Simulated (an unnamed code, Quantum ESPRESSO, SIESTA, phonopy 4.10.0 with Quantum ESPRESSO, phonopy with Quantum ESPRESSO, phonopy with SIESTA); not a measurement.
## K3HSe (Pm-3m): modes at Γ in several programs

Aim: the zone-centre modes of K3HSe (Pm-3m) from the forces on displaced atoms, in more than one program.

Calculated with Quantum ESPRESSO 7.5; DFT LDA, plane waves, GBRV ultrasoft pseudopotentials (first level).

The structure was built from a prototype and need not be the compound's stable phase.

## 1. The starting structure

The structure is cubic, space group Pm-3m (No. 221). Conventional cell: a = 6.384 Å, b = 6.384 Å, c = 6.384 Å, α = 90.00°, β = 90.00°, γ = 90.00°. Nearest to H lie 12 K at 4.51 Å. Nearest to Se lie 6 K at 3.19 Å. K has 2 Se at 3.19 Å nearest. Farther neighbours and most contacts between anions are not listed.

Structure file:

```cif
data_structure
_symmetry_space_group_name_H-M 'P 1'
_symmetry_Int_Tables_number 1
_cell_length_a 6.3840
_cell_length_b 6.3840
_cell_length_c 6.3840
_cell_angle_alpha 90.000
_cell_angle_beta 90.000
_cell_angle_gamma 90.000
_cell_volume 260.18
loop_
_atom_site_label
_atom_site_type_symbol
_atom_site_fract_x
_atom_site_fract_y
_atom_site_fract_z
_atom_site_occupancy
H1 H 0.00000 0.00000 0.00000 1
Se2 Se 0.50000 0.50000 0.50000 1
K3 K 0.50000 0.50000 0.00000 1
K4 K 0.50000 0.00000 0.50000 1
K5 K 0.00000 0.50000 0.50000 1
```

## 2. A first look

A cheap run with smearing and empty bands tells whether the crystal has a gap, which sets the smearing width and the k meshes later on.

This step: DFT LDA, scalar-relativistic, plane waves, PAW; PAW set soft_1 (unnamed code).

The input, input.yaml:

```yaml
crystal:
  lattice:
    - [6.384, 0.0, 0.0]
    - [0.0, 6.384, 0.0]
    - [0.0, 0.0, 6.384]
  atoms:
    - { symbol: H, position: [0.0, 0.0, 0.0] }
    - { symbol: Se, position: [0.5, 0.5, 0.5] }
    - { symbol: K, position: [0.5, 0.5, 0.0] }
    - { symbol: K, position: [0.5, 0.0, 0.5] }
    - { symbol: K, position: [0.0, 0.5, 0.5] }
kpoints:
  mp_grid: { grid: [4, 4, 4] }
hamiltonian:
  xc: lda
  pseudopotentials: { kind: paw, paw: { folder: soft_1 }, xc_functional: pbe }
scf:
  occupations: { method: gaussian, width: 0.1 }
output:
  forces: true
  stress: true
  eigenvalues: true
```

Launch:

```sh
$ dft run input.yaml --threads 2 --pin off --max-ram 5120MiB --backend cpu --events-out ev --progress --plain --runs-dir out
```

Numbers of over 12 decimals in the logs are rounded to 6 here.

What it wrote:

```text
Engine: dft, x86_64-unknown-linux-gnu
Pseudopotentials: kind: paw
Pseudopotential: H, paw, valence charge 1, recommended cutoff 420 eV (normal), soft_1/H.paw
Pseudopotential: Se, paw, valence charge 16, recommended cutoff 420 eV (normal), soft_1/Se.paw
Pseudopotential: K, paw, valence charge 9, recommended cutoff 420 eV (normal), soft_1/K.paw
Functional definition: SPW92
  exchange = slater_x
  correlation = pw_c
Crystal: 5 atoms, lattice volume = 260.183 Å³
Basis set: ecut = 420 eV, 5041 PW (Γ)
Bands: 27, of which v1, the nominal top of the filled ones, is band 22 counted from 1 (21 counted from 0)
Symmetry: 48 space group operations
Space group: Pm-3m (ITA 221), of the structure as read, at distance tolerance 6.4e-5 Å
k-points: 10 of 64
Non-local potential: H, projectors of the file, l = 0: 2, l = 1: 1
Non-local potential: Se, projectors of the file, l = 0: 2, l = 1: 2, l = 2: 3, l = 3: 1
[...]
Σ components = -9889.612695   (vs F -9889.612695, Δ=0.00e0)
--- Forces (eV/Å), atoms counted from 1 ---
  atom   1  H     -0.00000000    -0.00000000     0.00000000
  atom   2  Se    -0.00000000     0.00000000    -0.00000000
  atom   3  K      0.00000000    -0.00000000     0.00000000
  atom   4  K     -0.00000000    -0.00000000     0.00000000
  atom   5  K      0.00000000     0.00000000     0.00000000
  max |Σ_I F_I| component: 3.02e-29 eV/Å
--- Stress (GPa, compression-positive) ---
       -1.504067       0.000000       0.000000
       -0.000000      -1.504067       0.000000
        0.000000       0.000000      -1.504067
  P = ⅓ Tr σ = -1.5041 GPa (-15.041 kbar)
--- Band table (eV; the first three rows and the last of 10) ---
  k-point 0: bands = [... 18 lower, -0.3492, -0.3492, -0.3492, -0.1849, 2.4505, 3.6665, 3.6665, 4.4439]
  k-point 1: bands = [... 18 lower, -0.7405, -0.3669, -0.3669, 0.0749, 2.2652, 3.5000, 3.9432, 4.2191]
  k-point 2: bands = [... 18 lower, -1.0060, -0.3844, -0.3844, 0.2782, 1.9371, 3.5871, 4.0976, 4.0976]
  k-point 9: bands = [... 18 lower, -0.9830, -0.9830, -0.9830, 0.3429, 3.2478, 3.2478, 3.2478, 4.3261]
[key lines of the parts left out:]
SCF converged after 9 iterations
Free energy (F): -9889.612695 eV
Fermi energy:    1.136615 eV
```

It took 3 s on 2 threads of Intel Xeon at 2.60GHz (Ice Lake), shared host; peak memory 0.5 GiB; 4.6 s of CPU time.

Numbers from this step:

| Quantity | Value |
| --- | --- |
| pressure | -1.504 GPa |
| gap on the k-mesh | 1.594 eV |
| volume per atom | 52.04 Å³ |

A gap of 1.6 eV opens on this mesh, so the crystal is taken as an insulator; the start stands at -1.5 GPa.

## 3. The level's own cell, Quantum ESPRESSO LDA

A level has its own equilibrium cell, which is sought here; levels that aren't relaxed below take the first one's cell. Plane waves with GBRV ultrasoft potentials: the basis doesn't move with the atoms and converges with the cutoff.

This step: DFT LDA, plane waves, GBRV ultrasoft pseudopotentials (Quantum ESPRESSO 7.5).

The input, relax.py:

```python
import os
import numpy as np
from ase.io import read, write
from ase.calculators.espresso import Espresso, EspressoProfile
from ase.constraints import FixSymmetry
from ase.optimize import BFGS
from ase.filters import FrechetCellFilter

def calculator(label):
    return Espresso(profile=EspressoProfile(command='mpirun -n 2 pw.x -nk 2', pseudo_dir=os.path.abspath('pseudo')), directory=label,
                    pseudopotentials={'H': 'H.upf', 'Se': 'Se.upf', 'K': 'K.upf'}, kpts=(4, 4, 4),
                    input_data=dict(ecutwfc=54.0, ecutrho=324.0, occupations='smearing', smearing='gaussian', degauss=0.002, conv_thr=1e-10,
                                    mixing_beta=0.7, electron_maxstep=200, tprnfor=True, tstress=True))

atoms = read('POSCAR')
atoms.set_constraint(FixSymmetry(atoms, symprec=1e-3))
atoms.calc = calculator('relax')
opt = BFGS(FrechetCellFilter(atoms), trajectory='relax.traj')
if not opt.run(fmax=0.002, steps=80):
    raise RuntimeError('relaxation not converged')
print('cell', atoms.cell.cellpar().round(4), 'volume per atom', round(atoms.get_volume() / len(atoms), 4))
```

The input, POSCAR:

```
H  Se K 
 1.0000000000000000
     6.3840000000000003    0.0000000000000000    0.0000000000000000
     0.0000000000000000    6.3840000000000003    0.0000000000000000
     0.0000000000000000    0.0000000000000000    6.3840000000000003
 H   Se  K  
   1   1   3
Direct
  0.0000000000000000  0.0000000000000000  0.0000000000000000
  0.5000000000000000  0.5000000000000000  0.5000000000000000
  0.5000000000000000  0.5000000000000000  0.0000000000000000
  0.5000000000000000  0.0000000000000000  0.5000000000000000
  0.0000000000000000  0.5000000000000000  0.5000000000000000
```

Launch:

```sh
$ python relax.py
```

What it wrote:

```text
[clock times left out]
Step          Energy          fmax
BFGS:    0    -2930.299091        0.493927
BFGS:    1    -2930.309373        0.484418
BFGS:    2    -2930.507269        0.169797
BFGS:    3    -2930.527009        0.043228
BFGS:    4    -2930.528749        0.002605
BFGS:    5    -2930.528714        0.000040
cell [ 6.019  6.019  6.019 90.    90.    90.   ] volume per atom 43.6126
```

Relaxation path:

| step | energy less that of the first step (eV) | volume (Å³) |
| --- | --- | --- |
| 1 | 0.0000 | 260.18 |
| 2 | -0.0103 | 259.08 |
| 3 | -0.2082 | 229.79 |
| 4 | -0.2279 | 215.38 |
| 5 | -0.2297 | 218.23 |
| 6 | -0.2296 | 218.06 |

| conventional cell, symmetrised | before | after | change |
| --- | --- | --- | --- |
| a (Å) | 6.384 | 6.019 | -5.7 % |
| b (Å) | 6.384 | 6.019 | -5.7 % |
| c (Å) | 6.384 | 6.019 | -5.7 % |
| volume (Å³/atom) | 52.04 | 43.61 | -16.2 % |

The relaxed structure:

```xyz
5
Lattice="6.0190 0.0000 0.0000 0.0000 6.0190 0.0000 0.0000 0.0000 6.0190" Properties=species:S:1:pos:R:3 pbc="T T T"
H     0.0000    0.0000    0.0000
Se    3.0095    3.0095    3.0095
K     3.0095    3.0095    0.0000
K     3.0095    0.0000    3.0095
K     0.0000    3.0095    3.0095
```

Numbers from this step:

| Property | Result |
| --- | --- |
| volume per atom | 43.61 Å³ |

The cutoff is raised for this step, since the stress converges more slowly than the forces and a low one would shrink the cell.

## 4. Forces on displaced atoms, Quantum ESPRESSO LDA (own cell)

At the zone centre all cells move alike, so single atoms of the unit cell are moved, by 0.01 Å along the few directions that symmetry leaves unlike.

The input, forces.py:

```python
import os
import numpy as np
from ase.io import read, write
from ase.calculators.espresso import Espresso, EspressoProfile
from glob import glob

def calculator(label):
    return Espresso(profile=EspressoProfile(command='mpirun -n 2 pw.x -nk 2', pseudo_dir=os.path.abspath('pseudo')), directory=label,
                    pseudopotentials={'H': 'H.upf', 'Se': 'Se.upf', 'K': 'K.upf'}, kpts=(4, 4, 4),
                    input_data=dict(ecutwfc=40.0, ecutrho=240.0, occupations='smearing', smearing='gaussian', degauss=0.002, conv_thr=1e-10,
                                    mixing_beta=0.7, electron_maxstep=200, tprnfor=True, tstress=False))

forces = []
for name in sorted(glob('POSCAR-*')):
    atoms = read(name, format='vasp')
    atoms.calc = calculator(name.replace('POSCAR', 'disp'))
    forces.append(atoms.get_forces())
    print(name, 'energy', round(atoms.get_potential_energy(), 6), 'eV  largest force', round(float(abs(forces[-1]).max()), 5), 'eV/A', flush=True)
np.save('forces.npy', np.array(forces))
```

The input, POSCAR:

```
H  Se K 
 1.0000000000000000
     6.0190403999999980    0.0000000000000000    0.0000000000000000
     0.0000000000000000    6.0190403999999980    0.0000000000000000
     0.0000000000000000    0.0000000000000000    6.0190403999999980
 H   Se  K  
   1   1   3
Direct
  0.0000000000000000  0.0000000000000000  0.0000000000000000
  0.5000000000000000  0.5000000000000000  0.5000000000000000
  0.5000000000000000  0.5000000000000000  0.0000000000000000
  0.5000000000000000  0.0000000000000000  0.5000000000000000
  0.0000000000000000  0.5000000000000000  0.5000000000000000
```

The input, displace.py:

```python
import phonopy
from phonopy.interface.calculator import read_crystal_structure, write_supercells_with_displacements

cell, info = read_crystal_structure('POSCAR', interface_mode='vasp')
ph = phonopy.Phonopy(cell, supercell_matrix=[1, 1, 1], primitive_matrix='P')
ph.generate_displacements(distance=0.01)
write_supercells_with_displacements('vasp', ph.supercell, ph.supercells_with_displacements)
ph.save('phonopy_disp.yaml')
print(len(ph.supercells_with_displacements), 'displaced supercells of', len(ph.supercell), 'atoms')
```

Launch:

```sh
$ python displace.py
$ python forces.py
```

What it wrote:

```text
POSCAR-001 energy -2930.433347 eV  largest force 0.00338 eV/A
POSCAR-002 energy -2930.433094 eV  largest force 0.04039 eV/A
POSCAR-003 energy -2930.433201 eV  largest force 0.03377 eV/A
```

The largest force components lie between 0.0034 and 0.040 eV/Å; forces this small want a tight SCF. The forces are taken at 40 Ry, well under the cutoff of the relaxation, so they carry a larger basis error.

## 5. Force constants by phonopy, Quantum ESPRESSO LDA (own cell)

Forces over shifts give the constants, symmetry fills in the rest, and the drift of the forces is removed so that the acoustic modes vanish at Γ.

The input, phonons.py:

```python
import numpy as np
import phonopy

ph = phonopy.load('phonopy_disp.yaml', produce_fc=False, is_nac=False)
f = np.load('forces.npy')
ph.forces = f - f.mean(axis=1, keepdims=True)
ph.produce_force_constants()
ph.symmetrize_force_constants()
ph.run_qpoints([[0, 0, 0]])
print('THz', np.round(ph.qpoints.frequencies[0], 3))
ph.set_irreps([0, 0, 0], degeneracy_tolerance=0.05)
ph.show_irreps()
```

Launch:

```sh
$ python phonons.py
```

What it wrote:

```text
THz [-7.733 -7.733 -7.733 -1.057 -1.057 -1.057 -0.     0.     0.     3.046
  3.046  3.046  6.362  6.362  6.362]

-------------------------------
  Irreducible representations
-------------------------------
q-point: [0. 0. 0.]
Point group: m-3m
Point group at q-point: m-3m

Original rotation matrices:

     1         2         3         4         5         6
 --------  --------  --------  --------  --------  --------
  1  0  0  -1  0  0   0 -1  0   0  1  0  -1  0  0   1  0  0
  0  1  0   0 -1  0   1  0  0  -1  0  0   0 -1  0   0  1  0
  0  0  1   0  0 -1   0  0  1   0  0 -1   0  0  1   0  0 -1

     7         8         9        10        11        12
 --------  --------  --------  --------  --------  --------
  0  1  0   0 -1  0   1  0  0  -1  0  0   0 -1  0   0  1  0
 -1  0  0   1  0  0   0 -1  0   0  1  0  -1  0  0   1  0  0
  0  0  1   0  0 -1   0  0 -1   0  0  1   0  0 -1   0  0  1

    13        14        15        16        17        18
 --------  --------  --------  --------  --------  --------
 -1  0  0   1  0  0   0  1  0   0 -1  0   0  0  1   0  0 -1
  0  1  0   0 -1  0   1  0  0  -1  0  0   1  0  0  -1  0  0
  0  0 -1   0  0  1   0  0 -1   0  0  1   0  1  0   0 -1  0

    19        20        21        22        23        24
 --------  --------  --------  --------  --------  --------
  0  0  1   0  0 -1   0  0  1   0  0 -1   0  0  1   0  0 -1
  0 -1  0   0  1  0  -1  0  0   1  0  0   0  1  0   0 -1  0
  1  0  0  -1  0  0   0 -1  0   0  1  0  -1  0  0   1  0  0

    25        26        27        28        29        30
 --------  --------  --------  --------  --------  --------
  0  0 -1   0  0  1   0  0 -1   0  0  1   0  0 -1   0  0  1
  1  0  0  -1  0  0   0 -1  0   0  1  0  -1  0  0   1  0  0
  0 -1  0   0  1  0  -1  0  0   1  0  0   0  1  0   0 -1  0

    31        32        33        34        35        36
 --------  --------  --------  --------  --------  --------
  0  0 -1   0  0  1   0  1  0   0 -1  0   1  0  0  -1  0  0
[...]
37        38        39        40        41        42
 --------  --------  --------  --------  --------  --------
[...]
43        44        45        46        47        48
 --------  --------  --------  --------  --------  --------
[...]
Transformation matrix:

 1.000  0.000  0.000
 0.000  1.000  0.000
 0.000  0.000  1.000

Rotation matrices after transformation matrix:

     E         i        C4        S4       C4^2       sgh
 --------  --------  --------  --------  --------  --------
[...]
C4        S4       C4^2       sgh       C2        sgd
 --------  --------  --------  --------  --------  --------
[...]
C4^2       sgh       C2        sgd       C3        S6
 --------  --------  --------  --------  --------  --------
[...]
C2        sgd       C3        S6        C4        S4
 --------  --------  --------  --------  --------  --------
[...]
C3        S6        C2        sgd       C3        S6
 --------  --------  --------  --------  --------  --------
[...]
C4        S4        C3        S6        C4        S4
 --------  --------  --------  --------  --------  --------
[...]
0  1  0   0 -1  0   0  0  1   0  0 -1   0  0  1   0  0 -1
  1  0  0  -1  0  0   1  0  0  -1  0  0   0 -1  0   0  1  0

    C3        S6        C2        sgd       C3        S6
 --------  --------  --------  --------  --------  --------
  0 -1  0   0  1  0  -1  0  0   1  0  0   0 -1  0   0  1  0
  0  0  1   0  0 -1   0  0  1   0  0 -1   0  0 -1   0  0  1
 -1  0  0   1  0  0   0  1  0   0 -1  0   1  0  0  -1  0  0

    C2        sgd       C3        S6        C4        S4
 --------  --------  --------  --------  --------  --------
 -1  0  0   1  0  0   0  1  0   0 -1  0   1  0  0  -1  0  0
  0  0 -1   0  0  1   0  0 -1   0  0  1   0  0 -1   0  0  1
  0 -1  0   0  1  0  -1  0  0   1  0  0   0  1  0   0 -1  0

Character table:

  1 (  -7.733): T1u
    ( 3,   0.0) ( 3, 180.0) ( 1,   0.0) ( 1, 180.0) ( 1, 180.0) ( 1,   0.0)
    ( 1,   0.0) ( 1, 180.0) ( 1, 180.0) ( 1,   0.0) ( 1, 180.0) ( 1,   0.0)
    ( 1, 180.0) ( 1,   0.0) ( 1, 180.0) ( 1,   0.0) ( 0,   0.0) ( 0,   0.0)
    ( 1, 180.0) ( 1,   0.0) ( 0,   0.0) ( 0,   0.0) ( 1,   0.0) ( 1, 180.0)
    ( 0,   0.0) ( 0,   0.0) ( 1, 180.0) ( 1,   0.0) ( 0,   0.0) ( 0,   0.0)
    ( 1,   0.0) ( 1, 180.0) ( 0,   0.0) ( 0,   0.0) ( 1,   0.0) ( 1, 180.0)
    ( 0,   0.0) ( 0,   0.0) ( 1, 180.0) ( 1,   0.0) ( 0,   0.0) ( 0,   0.0)
    ( 1, 180.0) ( 1,   0.0) ( 0,   0.0) ( 0,   0.0) ( 1,   0.0) ( 1, 180.0)

  4 (  -1.057): T2u
    ( 3,   0.0) ( 3, 180.0) ( 1, 180.0) ( 1,   0.0) ( 1, 180.0) ( 1,   0.0)
    ( 1, 180.0) ( 1,   0.0) ( 1, 180.0) ( 1,   0.0) ( 1,   0.0) ( 1, 180.0)
    ( 1, 180.0) ( 1,   0.0) ( 1,   0.0) ( 1, 180.0) ( 0,   0.0) ( 0,   0.0)
    ( 1,   0.0) ( 1, 180.0) ( 0,   0.0) ( 0,   0.0) ( 1, 180.0) ( 1,   0.0)
    ( 0,   0.0) ( 0,   0.0) ( 1,   0.0) ( 1, 180.0) ( 0,   0.0) ( 0,   0.0)
    ( 1, 180.0) ( 1,   0.0) ( 0,   0.0) ( 0,   0.0) ( 1, 180.0) ( 1,   0.0)
    ( 0,   0.0) ( 0,   0.0) ( 1,   0.0) ( 1, 180.0) ( 0,   0.0) ( 0,   0.0)
    ( 1,   0.0) ( 1, 180.0) ( 0,   0.0) ( 0,   0.0) ( 1, 180.0) ( 1,   0.0)

  7 (  -0.000): T1u
[...]
10 (   3.046): T1u
[...]
13 (   6.362): T1u
    ( 3,   0.0) ( 3, 180.0) ( 1,   0.0) ( 1, 180.0) ( 1, 180.0) ( 1,   0.0)
    ( 1,   0.0) ( 1, 180.0) ( 1, 180.0) ( 1,   0.0) ( 1, 180.0) ( 1,   0.0)
    ( 1, 180.0) ( 1,   0.0) ( 1, 180.0) ( 1,   0.0) ( 0,   0.0) ( 0,   0.0)
    ( 1, 180.0) ( 1,   0.0) ( 0,   0.0) ( 0,   0.0) ( 1,   0.0) ( 1, 180.0)
    ( 0,   0.0) ( 0,   0.0) ( 1, 180.0) ( 1,   0.0) ( 0,   0.0) ( 0,   0.0)
    ( 1,   0.0) ( 1, 180.0) ( 0,   0.0) ( 0,   0.0) ( 1,   0.0) ( 1, 180.0)
    ( 0,   0.0) ( 0,   0.0) ( 1, 180.0) ( 1,   0.0) ( 0,   0.0) ( 0,   0.0)
    ( 1, 180.0) ( 1,   0.0) ( 0,   0.0) ( 0,   0.0) ( 1,   0.0) ( 1, 180.0)
```

Numbers from this step:

```yaml
highest_optical_zone_centre_mode_no_lo_to_term: 212.2 cm⁻¹
lowest_optical_zone_centre_mode: -257.9 cm⁻¹
```

No LO-TO term; unit eigenvectors of the mass-weighted matrix. The modes at Γ (shares of kinetic energy by element, %) (negative means imaginary):

| mode | frequency (cm⁻¹) | symmetry | H % | Se % | K % |
| --- | --- | --- | --- | --- | --- |
| 1 | -257.9 | T1u | 90 | 1 | 9 |
| 2 | -257.9 | T1u | 90 | 1 | 9 |
| 3 | -257.9 | T1u | 90 | 1 | 9 |
| 4 | -35.3 | T2u | 0 | 0 | 100 |
| 5 | -35.3 | T2u | 0 | 0 | 100 |
| 6 | -35.3 | T2u | 0 | 0 | 100 |
| 7 | 0.0 | T1u | 1 | 40 | 59 |
| 8 | 0.0 | T1u | 1 | 40 | 59 |
| 9 | 0.0 | T1u | 1 | 40 | 59 |
| 10 | 101.6 | T1u | 10 | 33 | 57 |
| 11 | 101.6 | T1u | 10 | 33 | 57 |
| 12 | 101.6 | T1u | 10 | 33 | 57 |
| 13 | 212.2 | T1u | 0 | 25 | 74 |
| 14 | 212.2 | T1u | 0 | 25 | 74 |
| 15 | 212.2 | T1u | 0 | 25 | 74 |

Displacements in mode 1 (-257.9 cm⁻¹), the largest set to 1:
```
H1   0.00  1.00 -0.27
Se2  0.00  0.01  0.00
K3   0.00 -0.03  0.00
K4   0.00  0.02  0.01
K5   0.00 -0.03  0.01
```

Displacements in mode 11 (101.6 cm⁻¹), the largest set to 1:
```
H1   0.15 -1.00  0.22
Se2 -0.03  0.21 -0.05
K3   0.04 -0.26 -0.03
K4   0.04  0.12  0.06
K5  -0.02 -0.26  0.06
```

The lowest optical mode at Γ is imaginary, 258i cm⁻¹.

## 6. Forces on displaced atoms, SIESTA LDA DZP

Strictly confined atomic orbitals (DZP) keep the basis small; forces then carry an error of the basis and a ripple from the real-space grid.

This step: DFT LDA, numerical atomic orbitals (DZP), PseudoDojo norm-conserving pseudopotentials converted to PSML (SIESTA 5.4.2).

The input, forces.py:

```python
import os
import numpy as np
from ase.io import read, write
from ase.units import Rydberg
from ase.calculators.siesta import Siesta
from ase.calculators.siesta.parameters import Species
from glob import glob

def calculator(label):
    return Siesta(label='siesta', directory=label, command='mpirun -n 2 siesta < PREFIX.fdf > PREFIX.out', xc='PW92', basis_set='DZP',
                  energy_shift=0.005 * Rydberg, mesh_cutoff=800 * Rydberg, spin='non-polarized', pseudo_path=os.path.abspath('pseudo'), symlink_pseudos=True,
                  species=[Species(symbol=e, basis_set='DZP', pseudopotential=e + '.psml') for e in ['H', 'Se', 'K']],
                  fdf_arguments={'kgrid.MonkhorstPack': ['4 0 0 0.0', '0 4 0 0.0', '0 0 4 0.0'], 'SCF.DM.Tolerance': 1e-6, 'MaxSCFIterations': 200, 'SCF.MustConverge': True,
                                 'ElectronicTemperature': '0.01 eV', 'SCF.Mixer.Weight': 0.2, 'SCF.Mixer.History': 8, 'Diag.ParallelOverK': True,
                                 'Grid.CellSampling': ['0.5 0.5 0.0', '0.5 0.0 0.5', '0.0 0.5 0.5']})

forces = []
for name in sorted(glob('POSCAR-*')):
    atoms = read(name, format='vasp')
    atoms.calc = calculator(name.replace('POSCAR', 'disp'))
    forces.append(atoms.get_forces())
    print(name, 'energy', round(atoms.get_potential_energy(), 6), 'eV  largest force', round(float(abs(forces[-1]).max()), 5), 'eV/A', flush=True)
np.save('forces.npy', np.array(forces))
```

POSCAR is that of step 4.

displace.py is that of step 4.

Launch:

```sh
$ python displace.py
$ python forces.py
```

What it wrote:

```text
POSCAR-001 energy -5755.349368 eV  largest force 0.00357 eV/A
POSCAR-002 energy -5755.349072 eV  largest force 0.05717 eV/A
POSCAR-003 energy -5755.349207 eV  largest force 0.04616 eV/A
```

Worked out from the results:

```yaml
net_force_left_over_by_displaced_cell: 0, 1.00e-4, 3.00e-5 eV/Å
```

The largest force components lie between 0.0036 and 0.057 eV/Å; forces this small want a tight SCF.

(Part 1 of 2 ends here.)

[Host names and launcher messages were left out of these logs when they were recorded.]

[Logs are printed without paths, hosts, clocks, repeated set-up lines and the standing remarks that a program may print on its own settings, such as how far it seeks lower states.]

[Hosts, paths, dates, database ids (printed as entryN), source tags and the programs' standing remarks are cut or masked in the printed files.]
